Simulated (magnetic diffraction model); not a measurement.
**Ti2FePd3 below its ordering temperature**

Space group P6_3/mmc (no. 194), a = 4.9720 Å, c = 8.0300 Å.

```csv
site,atom,x,y,z
6h,Pd,0.6572,0.8286,3/4
2a,Fe,0,0,1/2
4f,Ti,2/3,1/3,0.9377
```

The compound is invented for this exercise: a known structure type with other elements, its cell scaled to their sizes and not relaxed.

Only Fe is taken to order (form factors of Fe2+); orders and moment sizes are assumed, and not adapted to the symmetry. Radiation: neutrons of λ = 1.8 Å, 1.5° to 75°; isotropic B of 0.56 Å² (Pd), 0.68 Å² (Fe) and 0.74 Å² (Ti). Simulated constant-wavelength pattern: nuclear and magnetic terms add, the magnetic one as |2.695 fm × Σ f S⊥ exp(2πi Q·r) exp(−B s²)|², summed over all Q at one angle with the factor 1/(sin²θ cos θ). For a modulated order the moment at position r is S exp(−2πi k·r) + c.c., with S = m/2 for a sine wave of amplitude m and S = m(u + iv)/2 for moments turning in a plane, u and v being orthogonal unit vectors in it; the phase factor of the sum at Q = H + k is then exp(2πi H·r). Free-ion form factors, Sears's scattering lengths of 1992, no absorption; a label names one of the reflections at its angle. The strongest nuclear line in the range is 100, and lines under 0.2 are left out.

Above the ordering temperature:

```csv
2θ (°),index,I
24.13,(1 0 0),100.0
25.91,(0 0 2),21.7
27.44,(1 0 1),40.3
35.70,(1 0 2),36.6
42.45,(1 1 0),1.6
49.42,(2 0 0),1.7
50.40,(1 1 2),23.3
51.29,(2 0 1),35.4
53.27,(0 0 4),23.8
56.63,(2 0 2),74.4
59.29,(1 0 4),22.3
64.89,(2 0 3),59.9
67.15,(2 1 0),37.7
68.70,(2 1 1),11.2
70.37,(1 1 4),1.5
73.27,(2 1 2),13.3
73.47,(1 0 5),13.7
```

Below it (cell unchanged):

```tsv
2θ (°)	I
13.86	4.0
24.13	100.0
25.91	21.7
27.44	40.3
27.93	0.8
29.50	2.3
35.70	36.6
37.24	0.7
38.46	0.9
42.45	1.6
45.92	0.9
49.42	1.7
50.40	23.3
51.29	35.4
51.58	0.2
53.27	23.8
55.33	0.3
56.63	74.4
58.61	0.3
59.29	22.3
61.22	0.2
64.89	59.9
66.79	0.3
67.15	37.7
68.70	11.2
70.37	1.5
73.27	13.3
73.47	13.7
```

**Question.** Find the propagation vector, then choose among these models:
A. a sine wave with moments along [001] (amplitudes given), 1.36 μB on Fe; signs + at (0, 0, 1/2), + at (0, 0, 0)
B. moments turning in the plane of [001] and [100], 1.36 μB on Fe; signs + at (0, 0, 1/2), + at (0, 0, 0)
C. moments turning in the plane of [100] and [010], 1.36 μB on Fe; signs + at (0, 0, 1/2), + at (0, 0, 0)
D. a sine wave with moments along [100] (amplitudes given), 1.36 μB on Fe; signs + at (0, 0, 1/2), + at (0, 0, 0)

The new lines index as (1/3 1/3 0) at 13.86°, (2/3 2/3 0) at 27.93°, (1/3 1/3 2) at 29.50° and (4/3 1/3 0) at 37.24°, that is as H ± k with k = (1/3 1/3 0). Satellites come in pairs about each point of the reciprocal lattice.

Magnetic intensity, observed (below minus above) and for each model:

| 2θ (°) | index | observed | A | B | C | D |
| --- | --- | --- | --- | --- | --- | --- |
| 13.86 | (1/3 1/3 0) | 4.0 | 4.0 | 5.9 | 4.0 | 2.0 |
| 27.93 | (2/3 2/3 0) | 0.8 | 0.8 | 1.1 | 0.8 | 0.4 |
| 29.50 | (1/3 1/3 2) | 2.3 | 0.3 | 1.5 | 2.3 | 1.2 |
| 37.24 | (4/3 1/3 0) | 0.7 | 0.7 | 1.0 | 0.7 | 0.3 |
| 38.46 | (2/3 2/3 2) | 0.9 | 0.3 | 0.8 | 0.9 | 0.5 |
| 45.92 | (4/3 1/3 2) | 0.9 | 0.5 | 0.9 | 0.9 | 0.5 |

Model C matches.

The structure used: k = (1/3 1/3 0), moments turning in the plane of [100] and [010], 1.36 μB on Fe; signs + at (0, 0, 1/2), + at (0, 0, 0).

[Logs are printed without paths, hosts, clocks, repeated set-up lines and the standing remarks that a program may print on its own settings, such as how far it seeks lower states.]
